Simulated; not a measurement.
**Quasiparticle gap of As (honeycomb bilayer)**

Aim: the quasiparticle gap of As (honeycomb bilayer), starting from HSE06.

Method: HSE06, then G0W0 on it, plane waves, PAW, in the unnamed code.

In doubt: masses and optical values from hybrid runs of this build are listed as unsure (step 3), which bears on the screening that GW takes from such a start.

## 1. Starting point

The cell holds 4 atoms: 4 As. Cell: a = 3.614 Å, b = 3.614 Å, c = 34.100 Å, α = 90.0°, β = 90.0°, γ = 120.0°. Regions: layer 1 (As-hc), 2 atoms (2 As); layer 2 (As-hc), 2 atoms (2 As). Vacuum lies along c.

The structure was relaxed with PBE-D3(BJ). The runs that relaxed it are not among those shown. The Coulomb interaction is cut off across the vacuum.

## 2. The starting point: HSE06

HSE06 mixes in a quarter of exact exchange at short range. Exchange couples all pairs of k points, which makes a full band path dear, so levels are read on the mesh and at chosen points.

This step: DFT, HSE06, plane waves, PAW; PAW set soft_1.

File input.yaml:

```yaml
crystal:
  lattice:
    - [3.6140216397, 0.0, 0.0]
    - [-1.8070108198, 3.1298345498, 0.0]
    - [0.0, 0.0, 34.1]
  atoms:
    - { symbol: As, position: [0.3333333333, 0.6666666667, 0.4605382357] }
    - { symbol: As, position: [0.6666666667, 0.3333333333, 0.4201710898] }
    - { symbol: As, position: [0.3333333333, 0.6666666667, 0.5798289102] }
    - { symbol: As, position: [0.0, 0.0, 0.5393127321] }
  periodic: [true, true, false]
kpoints:
  mp_grid: { grid: [6, 6, 1] }
  band_path:
    path:
      - [0.0, 0.0, 0.0]
      - [0.5, 0.0, 0.0]
      - [0.3333333333, 0.3333333333, 0.0]
      - [0.0666666667, 0.0666666667, 0.0]
      - [0.35, 0.0, 0.0]
    npoints: 1
hamiltonian:
  xc: hse06
  pseudopotentials: { kind: paw, paw: { folder: soft_1 } }
scf:
  occupations: { method: fixed }
  n_extra_bands: 5
output:
  eigenvalues: true
```

Started as:

```
$ dft run input.yaml --threads 4 --pin off --max-ram 17510MiB --backend cpu --events-out ev --progress --plain --runs-dir out
```

Numbers of over 12 decimals in the logs are rounded to 6 here.

Output:

```text
scf.n_extra_bands = 5 over 30 filled bands (N_el = 60.0): the run solves 35 bands
Engine: dft, aarch64-unknown-linux-gnu
Pseudopotentials: kind: paw
Pseudopotential: As, paw, valence charge 15, recommended cutoff 420 eV (normal), soft_1/As.paw
Functional definition: HSE06
  parameter a = 0.25
  parameter omega = 0.11/bohr
  exchange = pbe_x - a*pbe_x_sr(omega) + a*exact_x_sr(omega)
  correlation = pbe_c
davidson cushion auto → on  (no smearing: the cushion is to keep the highest requested band from converging to the state above it; pin scf.eigensolver.cushion to override)
Crystal: 4 atoms, lattice volume = 385.715 Å³
Basis set: ecut = 420 eV, 7433 PW (Γ)
Bands: 35, of which v1, the nominal top of the filled ones, is band 30 counted from 1 (29 counted from 0)
Symmetry: 6 space group operations
Space group: P3m1 (ITA 156), of the structure as read, at distance tolerance 7.3e-5 Å
k-points: 7 of 36 (time reversal used)
Non-local potential: As, projectors of the file, l = 0: 2, l = 1: 2, l = 2: 3, l = 3: 1
PAW form: soft (Blöchl's): semilocal exchange-correlation on the pseudo side does not see the compensation charge
PAW frozen core: As, regenerated for the run's functional, and the local potential with it (the file was generated under x = pbe(κ = 0.804, μ = 0.219515), c = pbe(β = 0.066725))
PAW one-centre angular grid: As, 590 points (default); XC on 64 Gauss nodes
Initial density: superposition of atomic densities (neutral atoms: chi_scale 0, normalization atom)
Initial wavefunctions: pseudopotential atomic-orbital guess
Functional: x = pbe(κ = 0.804, μ = 0.219515), c = pbe(β = 0.066725), warm-up for x = pbe(κ = 0.804, μ = 0.219515) + 0.25 (exact − pbe) at short range (hse, ω = 0.207870 Å⁻¹), c = pbe(β = 0.066725); HSE06 as pw.x's `hse` composes it (authors' and Libxc's form: `xc: wpbeh`)
iter 1 solved again at ethr=7.09e-4 eV; its pass at ethr=1.00e-1 eV (dr2=4.26e-1 eV) is discarded
SCF iter   1: F=—  HF=-19424.535035 eV  |F-HF|=—  |Δ(HF+E_count)|=         —  Δρ=1.32e-2  dr2=5.40e-1  ethr=7.09e-4  ⟨swp⟩=6.4  Hψ=1502  notcnv=0
preconditioner: auto → none  [insulator: Δε(μ)=0.676 eV  Ē_g=8.659 eV  n_scr=20 (ndim 8)  ℏωp=8.5 eV  f_vac=0.726]
SCF iter   2: F=—  HF=-19424.510149 eV  |F-HF|=—  |Δ(HF+E_count)|=   2.49e-2  Δρ=6.71e-3  dr2=5.24e-1  ethr=7.09e-4  ⟨swp⟩=4.7  Hψ=596  notcnv=0
SCF iter   3: F=—  HF=-19425.488994 eV  |F-HF|=—  |Δ(HF+E_count)|=   9.79e-1  Δρ=1.24e-2  dr2=1.66e1  ethr=7.09e-4  ⟨swp⟩=5.4  Hψ=657  notcnv=0  defer=4  recentre
SCF iter   4: F=—  HF=-19424.508748 eV  |F-HF|=—  |Δ(HF+E_count)|=   9.80e-1  Δρ=3.03e-3  dr2=4.28e-1  ethr=7.09e-4  ⟨swp⟩=4.6  Hψ=652  notcnv=0
iter 5 solved again at ethr=3.19e-5 eV; its pass at ethr=7.09e-4 eV (dr2=1.91e-2 eV) is discarded
SCF iter   5: F=—  HF=-19424.471696 eV  |F-HF|=—  |Δ(HF+E_count)|=   3.71e-2  Δρ=1.42e-3  dr2=1.89e-2  ethr=3.19e-5  ⟨swp⟩=4.0  Hψ=1156  notcnv=0
SCF iter   6: F=—  HF=-19424.471485 eV  |F-HF|=—  |Δ(HF+E_count)|=   2.11e-4  Δρ=5.99e-4  dr2=7.73e-3  ethr=3.14e-5  ⟨swp⟩=3.6  Hψ=606  notcnv=0
SCF iter   7: F=—  HF=-19424.470466 eV  |F-HF|=—  |Δ(HF+E_count)|=   1.02e-3  Δρ=3.24e-4  dr2=4.59e-3  ethr=1.29e-5  ⟨swp⟩=3.0  Hψ=550  notcnv=0
SCF iter   8: F=—  HF=-19424.469992 eV  |F-HF|=—  |Δ(HF+E_count)|=   4.74e-4  Δρ=1.29e-4  dr2=4.99e-4  ethr=7.66e-6  ⟨swp⟩=2.7  Hψ=546  notcnv=0
[...]
SCF 1 stopped early in 9 iterations: F = -19424.469943 eV  dr2 = 5.06e-6
  greatest PAW one-centre occupation: 0.999 electrons in one spin orbital (limit 2), on the As atom at site 0 (counted from 0), in its partial waves of l = 2
Initial density: handed on by an earlier stage of this run
Initial wavefunctions: those handed on with the density
Functional: x = pbe(κ = 0.804, μ = 0.219515) + 0.25 (exact − pbe) at short range (hse, ω = 0.207870 Å⁻¹), c = pbe(β = 0.066725); HSE06 as pw.x's `hse` composes it (authors' and Libxc's form: `xc: wpbeh`)
Exchange kernel: α = 0.2500, screened, ω = 0.2079 Å⁻¹, Wigner–Seitz truncation, v(0) = 1046.3325 eV·Å³, q-mesh 6×6×1, nearest image of the exchange supercell L = 21.68 Å, pair-density grid 15×15×135, without the augmentation charges, whose exchange is taken in its separable form by FFT convolution over the k-point mesh (sized by the pseudopotential files, 24×24×240 at the most), smooth part of the exact exchange by density-matrix convolution
Frozen-core exchange: fock
[...]
preconditioner: auto → none  [insulator: Δε(μ)=1.053 eV  Ē_g=9.833 eV  n_scr=20 (ndim 8)  ℏωp=8.5 eV  f_vac=0.731]
[...]
SCF iter   5: F=—  HF=-19428.917545 eV  |F-HF|=—  |Δ(HF+E_count)|=   2.38e-4  Δρ=8.12e-5  dr2=1.21e-4  ethr=8.44e-8  ⟨swp⟩=4.4  Hψ=988  notcnv=0
SCF iter   6: F=—  HF=-19428.917514 eV  |F-HF|=—  |Δ(HF+E_count)|=   3.04e-5  Δρ=2.29e-5  dr2=5.46e-5  ethr=8.44e-8  ⟨swp⟩=3.9  Hψ=645  notcnv=0
SCF iter   7: F=—  HF=-19428.917842 eV  |F-HF|=—  |Δ(HF+E_count)|=   3.28e-4  Δρ=6.04e-5  dr2=2.42e-5  ethr=1.13e-8  ⟨swp⟩=5.3  Hψ=1035  notcnv=0
SCF iter   8: F=-19428.917831 eV  HF=-19428.917837 eV  |F-HF|=5.49e-6  |Δ(HF+E_count)|=   5.13e-6  Δρ=9.77e-6  dr2=7.30e-6  ethr=1.13e-8  ⟨swp⟩=3.3  Hψ=632  notcnv=0
SCF 2 stopped early in 8 iterations: F = -19428.917831 eV  dr2 = 7.30e-6
hybrid outer 1: dexx = +1.914e-2 eV, tail = 1.95e-4 eV
Exchange kernel: α = 0.2500, screened, ω = 0.2079 Å⁻¹, Wigner–Seitz truncation, v(0) = 1046.3325 eV·Å³, q-mesh 6×6×1, nearest image of the exchange supercell L = 21.68 Å, pair-density grid 15×15×135, without the augmentation charges, whose exchange is taken in its separable form by FFT convolution over the k-point mesh (sized by the pseudopotential files, 24×24×240 at the most), smooth part of the exact exchange by density-matrix convolution
Frozen-core exchange: fock
SCF iter   1: F=—  HF=-19428.918857 eV  |F-HF|=—  |Δ(HF+E_count)|=         —  Δρ=3.47e-5  dr2=3.26e-6  ethr=1.62e-6  ⟨swp⟩=2.6  Hψ=545  notcnv=0
preconditioner: auto → none  [insulator: Δε(μ)=1.063 eV  Ē_g=9.853 eV  n_scr=20 (ndim 8)  ℏωp=8.5 eV  f_vac=0.731]
SCF iter   2: F=—  HF=-19428.918864 eV  |F-HF|=—  |Δ(HF+E_count)|=   6.92e-6  Δρ=1.44e-5  dr2=7.82e-7  ethr=4.85e-9  ⟨swp⟩=4.3  Hψ=1030  notcnv=0
SCF iter   3: F=—  HF=-19428.918864 eV  |F-HF|=—  |Δ(HF+E_count)|=   2.76e-7  Δρ=4.22e-6  dr2=1.17e-6  ethr=7.12e-10  ⟨swp⟩=4.0  Hψ=791  notcnv=0
SCF iter   4: F=—  HF=-19428.918864 eV  |F-HF|=—  |Δ(HF+E_count)|=   3.03e-8  Δρ=3.65e-6  dr2=8.33e-7  ethr=7.12e-10  ⟨swp⟩=3.9  Hψ=610  notcnv=0
SCF iter   5: F=—  HF=-19428.918866 eV  |F-HF|=—  |Δ(HF+E_count)|=   1.90e-6  Δρ=4.15e-6  dr2=1.97e-7  ethr=7.12e-10  ⟨swp⟩=4.9  Hψ=736  notcnv=0
SCF iter   6: F=-19428.918866 eV  HF=-19428.918866 eV  |F-HF|=2.65e-8  |Δ(HF+E_count)|=   3.12e-8  Δρ=1.96e-6  dr2=4.19e-8  ethr=2.62e-10  ⟨swp⟩=3.0  Hψ=568  notcnv=0
SCF 3 converged in 6 iterations: F = -19428.918866 eV  dr2 = 4.19e-8
hybrid outer 2: dexx = +2.705e-6 eV, tail = 1.74e-7 eV, Δε = 4.56e-3 eV (about 2.31e-4 eV left of the loop's levels)
NSCF: frozen V_eff on 5 k-points
hybrid SCF converged: 2 outer / 14 inner (+9 warm-up), last move |dexx| = 2.70e-6 eV, tail = 1.74e-7 eV
Stability not checked: this state was not tested for a lower state beside it, because the functional holds exact exchange (a hybrid, or Hartree-Fock), whose exchange loop this test does not read (fock_operator; see scf.lower_state_search)
Free energy (F): -19428.918866 eV
Frozen-core exchange: fock
Harris-Foulkes:  -19428.918866 eV  (|F-HF|=2.65e-8)
Internal energy: -19428.918866 eV  (E = F + TS)
E sigma→0 (E₀):  -19428.918866 eV
Fermi energy:    -5.040715 eV
--- Per-component energies (eV) ---
  E_band       = -2010.103182
  E_kinetic    = 382.387848
  E_local      = -181189.506244  (includes V_loc(G=0)·N_el)
  E_nonlocal   = -1578.401383
  E_hartree    = 90643.480877
  E_xc         = -226.944012
  E_vxc        = -235.383373  (∫ρ·V_xc dr)
  E_exx        = -243.991181  (= α·E_x^exact, valence–valence)
  E_paw        = -7859.607024  (= ΣΔE_a)
  E_vpaw       = -188.207880  (= ΣTr[D̂ρ^β])
  E_aug_tail   = -0.000028  (compensation charges beyond the density's cutoff)
  E_ewald      = 80646.703226
  E_core_change = -3.040946  (= ΣΔE_core)
  E_smearing   = -0.000000  (= −TS)
  E_closure    = 0.000000  (closes the sum)
  Σ components = -19428.918866   (vs F -19428.918866, Δ=7.28e-12)
--- Band table (eV; the first three rows and the last of 7) ---
  k-point 0: bands = [... 26 lower, -6.0412, -5.8116, -5.8116, -5.0407, -3.2924, -2.2145, -1.8239, -1.8239, ... 1 higher]
  k-point 1: bands = [... 26 lower, -6.8501, -6.7920, -6.4875, -5.0678, -2.9580, -2.6186, -1.2394, -0.8526, ... 1 higher]
  k-point 2: bands = [... 26 lower, -7.7780, -7.4324, -7.0072, -6.4210, -3.9780, -2.8284, -1.3418, -1.0452, ... 1 higher]
  k-point 6: bands = [... 26 lower, -8.8706, -8.2373, -8.0029, -7.3563, -3.4698, -3.0351, -1.0677, -0.1026, ... 1 higher]
  the weakly bound empty levels are not read free of the cell's end (exact_exchange)
```

Run time: 2.2 min. Hardware: 4 threads of Arm Neoverse V1, shared host; peak memory 5 GiB.

Numbers from this step:

| Item | Value |
| --- | --- |
| gap | 0.8375 eV |
| valence top at | k = (0.067, 0.067, 0.000) |
| conduction bottom at | k = (0.350, 0.000, 0.000) |
| least direct gap | 1.748 eV |
| cell height | 34.10 Å |
| thickness between outer atoms | 5.444 Å |
| ionisation potential (top face) | 4.740 eV |
| electron affinity (top face) | 3.902 eV |
| exact-exchange fraction | 0.25 |

The gap is indirect, with the least direct gap 0.91 eV higher.

## 3. The quasiparticle correction

G0W0 replaces the xc potential by the self-energy, built once from these orbitals. Only a window of levels is corrected, while the sums run over the empty bands that the input names. This step takes PAW set soft_1 files.

This step: G0W0 on HSE06, plane waves, PAW; PAW set soft_1.

input.yaml, the sections that differ from step 2:

```yaml
kpoints:
  mp_grid: { grid: [6, 6, 1] }
scf:
  occupations: { method: fixed }
gw:
  n_empty_bands: 264
  ecut_chi: 45
  qp_bands: [v2, c2]
  qp_kpoints: band_edges
  screening: { model: contour_deformation }
# crystal, hamiltonian: as in step 2
# output: removed
```

Output:

```text
[...]
Crystal: 4 atoms, lattice volume = 385.715 Å³
Basis set: ecut = 420 eV, 7433 PW (Γ)
Bands: 36, of which v1, the nominal top of the filled ones, is band 30 counted from 1 (29 counted from 0)
Symmetry: 6 space group operations
[...]
k-points: 7 of 36 (time reversal used)
[...]
SCF iter   9: F=-19424.469941 eV  HF=-19424.469950 eV  |F-HF|=8.89e-6  |Δ(HF+E_count)|=   4.56e-5  Δρ=3.08e-5  dr2=7.17e-6  ethr=8.09e-7  ⟨swp⟩=3.9  Hψ=625  notcnv=0
SCF 1 stopped early in 9 iterations: F = -19424.469941 eV  dr2 = 7.17e-6
[...]
Frozen-core exchange: fock
SCF iter   1: F=—  HF=-19428.928801 eV  |F-HF|=—  |Δ(HF+E_count)|=         —  Δρ=2.88e-3  dr2=1.32e-2  ethr=1.20e-7  ⟨swp⟩=11.9  Hψ=1520  notcnv=0
[...]
SCF iter   8: F=-19428.917792 eV  HF=-19428.917798 eV  |F-HF|=5.68e-6  |Δ(HF+E_count)|=   4.78e-6  Δρ=9.69e-6  dr2=6.89e-6  ethr=8.39e-9  ⟨swp⟩=3.1  Hψ=661  notcnv=0
SCF 2 stopped early in 8 iterations: F = -19428.917792 eV  dr2 = 6.89e-6
hybrid outer 1: dexx = +1.833e-2 eV, tail = 1.90e-4 eV
[...]
Frozen-core exchange: fock
SCF iter   1: F=—  HF=-19428.918858 eV  |F-HF|=—  |Δ(HF+E_count)|=         —  Δρ=3.44e-5  dr2=2.90e-6  ethr=1.58e-6  ⟨swp⟩=2.7  Hψ=568  notcnv=0
[...]
SCF iter   6: F=-19428.918866 eV  HF=-19428.918866 eV  |F-HF|=1.38e-8  |Δ(HF+E_count)|=   2.78e-8  Δρ=1.69e-6  dr2=2.24e-8  ethr=2.10e-10  ⟨swp⟩=3.0  Hψ=594  notcnv=0
SCF 3 converged in 6 iterations: F = -19428.918866 eV  dr2 = 2.24e-8
[...]
NSCF: frozen V_eff on 7 k-points
Exchange-term sweep: 0 of 7 (spin, k) points
Exchange-term sweep: 1 of 7 (spin, k) points
Exchange-term sweep: 2 of 7 (spin, k) points
Exchange-term sweep: 3 of 7 (spin, k) points
Exchange-term sweep: 4 of 7 (spin, k) points
Exchange-term sweep: 5 of 7 (spin, k) points
Exchange-term sweep: 6 of 7 (spin, k) points
Exchange-term sweep: 7 of 7 (spin, k) points
G₀W₀ screening: q 1/7
[... further progress lines ...]
[...]
Free energy (F): -19428.918866 eV
Frozen-core exchange: fock
[...]
Internal energy: -19428.918866 eV  (E = F + TS)
E sigma→0 (E₀):  -19428.918866 eV
Fermi energy:    -5.040714 eV
[...]
--- Band table (eV; the first three rows and the last of 7) ---
  k-point 0: bands = [... 26 lower, -6.0412, -5.8116, -5.8116, -5.0407, -3.2924, -2.2145]
  k-point 1: bands = [... 26 lower, -6.8501, -6.7920, -6.4875, -5.0678, -2.9580, -2.6186]
  k-point 2: bands = [... 26 lower, -7.7780, -7.4324, -7.0072, -6.4210, -3.9780, -2.8284]
  k-point 6: bands = [... 26 lower, -8.8706, -8.2373, -8.0029, -7.3563, -3.4698, -3.0351]
  the weakly bound empty levels are not read free of the cell's end (exact_exchange)
  guard bands above this table: 4 of the run's 36 bands. The solve was not asked for them (output.publish_guard_bands: true or output.eigenvalues: true publishes all)
--- G₀W₀: contour deformation, 7 samples at zero and on the imaginary axis and 2 off it, 36 q-points, 264 empty bands' worth ---
  eigenvalues of the whole cell's RPA ε∞ on this k-mesh (on a slab, of 1 + 4πα/V) = 1.2159, 4.1618, 4.1618; static W/v taken at q = 0 is 0.431460
  gw.qp_kpoints: band_edges: 5 of 7 stored k-points solved, in 1 pass; an edge of the gap read off the rows below is read off those points alone
    valence top: of the k-points left out ik 4 came nearest to being solved in a further pass, in band 30 (counted from 1, as in the quasiparticle table): it holds the edge there only if its correction is more favourable than any solved in that band by at least 0.702 eV; those differ by 0.095 eV
    conduction bottom: of the k-points left out ik 5 came nearest to being solved in a further pass, in band 31 (counted from 1, as in the quasiparticle table): it holds the edge there only if its correction is more favourable than any solved in that band by at least 1.098 eV; those differ by 0.268 eV
    ik  band        ε_KS         Σx   Σc(E_QP)       V_xc       Z   E_QP_lin       E_QP  E_QP is
     0    29     -5.8116   -16.3060     1.2381   -15.2374  0.7703    -5.6427    -5.6422  root
     0    30     -5.0407   -13.9654     0.7058   -13.2942  0.7723    -5.0061    -5.0060  root
     0    31     -3.2924   -10.1983    -3.1373   -13.9064  0.7815    -2.7154    -2.7216  root
     0    32     -2.2145   -10.2072    -3.3055   -14.0717  0.7705    -1.6482    -1.6555  root
     1    29     -6.4875   -16.1666     1.3939   -14.9287  0.7644    -6.3319    -6.3314  root
     1    30     -5.0678   -14.9670     0.9330   -14.1249  0.7692    -4.9770    -4.9768  root
     1    31     -2.9580    -9.1541    -3.1524   -12.7748  0.7725    -2.4848    -2.4897  root
     1    32     -2.6186    -8.8438    -3.1339   -12.4164  0.7703    -2.1774    -2.1799  root
     2    29     -7.0072   -15.1673     1.6097   -13.6267  0.7471    -6.9382    -6.9381  root
     2    30     -6.4210   -15.2601     1.4286   -13.9159  0.7545    -6.3367    -6.3365  root
     2    31     -3.9780    -8.5136    -2.9195   -11.8190  0.7794    -3.5894    -3.5920  root
     2    32     -2.8284    -8.4472    -3.2250   -12.0591  0.7722    -2.4379    -2.4416  root
     3    29     -7.7471   -15.1939     1.8145   -13.4538  0.7331    -7.6731    -7.6727  root
     3    30     -7.1560   -15.2278     1.6110   -13.6986  0.7461    -7.0744    -7.0742  root
     3    31     -3.5621    -8.6100    -3.0808   -12.0878  0.7769    -3.1622    -3.1652  root
     3    32     -3.3057    -8.1263    -3.1487   -11.6280  0.7762    -2.9501    -2.9528  root
     6    29     -8.0029   -15.6477     2.0421   -13.7097  0.7350    -7.8998    -7.8988  root
     6    30     -7.3563   -15.8480     1.7964   -14.1812  0.7416    -7.2273    -7.2268  root
     6    31     -3.4698    -7.5318    -3.0300   -10.8648  0.7731    -3.1650    -3.1668  root
     6    32     -3.0351    -7.8592    -3.1120   -11.3185  0.7706    -2.6869    -2.6878  root
```

Wall time 8.2 min (4 threads); peak memory 5 GiB; 31 min of CPU time.

Numbers from this step:

* bands summed: 294
* plane waves in the screening matrix: 223
* q-points in the mesh: 36
* G0W0 gap on the mesh: 1.385 eV
* k of the valence top: 0, 0.1667, 0
* k of the conduction bottom: 0, 0.3333, 0
* starting gap on the mesh: 1.063 eV
* Z at the valence top: 0.7692
* Z at the conduction bottom: 0.7794
* least direct G0W0 gap on the computed points: 2.284 eV

The gap on the mesh goes from 1.06 eV to 1.38 eV, a correction of +0.32 eV, though a band edge has moved to another state. The start differs from the 0.84 eV found before because this mesh misses an edge.

Limits: finite bands, cutoff and mesh; coarse mesh for a sheet; no spin-orbit coupling. v1 is the top filled band, c1 the lowest empty one. Levels before and after the correction, in eV, zero at the valence-band top of each column:

```
       conduction bottom  valence top
HSE06               1.06         0.00
 G0W0               1.38         0.00
```

```
                level  occupation  energy (eV)
HSE06  (0 0.167 0) v2           2       -1.447
HSE06  (0 0.167 0) v1           2       -0.027
HSE06  (0 0.167 0) c1           0        2.083
HSE06  (0 0.167 0) c2           0        2.422
HSE06  (0 0.333 0) v2           2       -1.967
HSE06  (0 0.333 0) v1           2       -1.380
HSE06  (0 0.333 0) c1           0        1.063
HSE06  (0 0.333 0) c2           0        2.212
 G0W0  (0 0.167 0) v2           2       -1.355
 G0W0  (0 0.167 0) v1           2        0.000
 G0W0  (0 0.167 0) c1           0        2.487
 G0W0  (0 0.167 0) c2           0        2.797
 G0W0  (0 0.333 0) v2           2       -1.961
 G0W0  (0 0.333 0) v1           2       -1.360
 G0W0  (0 0.333 0) c1           0        1.385
 G0W0  (0 0.333 0) c2           0        2.535
```

How the two edges are built up, in eV (the quasiparticle level is the starting level plus Σx plus Σc less Vxc):

```
 run               edge  start      Σx     Σc     Vxc     Z     QP
G0W0        valence top  -5.07  -14.97   0.93  -14.12  0.77  -4.98
G0W0  conduction bottom  -3.98   -8.51  -2.92  -11.82  0.78  -3.59
```

For a hybrid start, Vxc holds its share of exact exchange. Where G0W0 reorders the edges (G0W0), the two states listed lie further apart at the start than the starting gap.

## 4. What came out

- HSE06 gap: 0.84 eV, indirect
- G0W0 gap on the mesh: 1.38 eV, from k = (0.000, 0.167, 0.000) to k = (0.000, 0.333, 0.000)
- GW settings: 6×6×1 mesh, 264 empty bands, screening to 45 eV, PAW set soft_1 files
- known limits: not at the basis limit; coarse mesh for a sheet; no spin-orbit coupling

What this shows: G0W0 changes the gap by +0.32 eV, from 1.06 eV to 1.38 eV on the mesh. The two states that bound the G0W0 gap shift by +0.09 and +0.39 eV on the run's own scale; in a sheet such absolute shifts are far from their band limit. G0W0 reorders the edges: its gap runs from (0.000, 0.167, 0.000) to (0.000, 0.333, 0.000), states that lie 1.09 eV apart in HSE06. Like for like they move by +0.29 eV; the correction varies over the zone, so a rigid shift is only rough here. Z is 0.77 and 0.78 at the edges, as usual for well-defined quasiparticles. The GW step took 8.2 min, about 3.7 times the 2.2 min of the HSE06 step. Bands and cutoff are finite, so the gap is not at the basis limit. The miss can reach some tenths of an eV and take either sign; the mesh is an error of its own. The mesh in the plane is coarse for a sheet; gap and any exciton binding can still move on denser ones. The many-body steps are scalar-relativistic: spin-orbit coupling is not in them.

[Paths, hosts, dates, memory and timing lines, banners, echoed tables and standing remarks are left out of the program output.]

[Logs are printed without paths, hosts, clocks, repeated set-up lines and the standing remarks that a program may print on its own settings, such as how far it seeks lower states.]

[Runs of the session that timed out or met a known fault of the program may be left out.]

[Cells called generated may have been cut or substituted from an entry of the Crystallography Open Database or the Materials Project.]

[Hosts, paths, dates, database ids (printed as entryN), source tags and the programs' standing remarks are cut or masked in the printed files.]
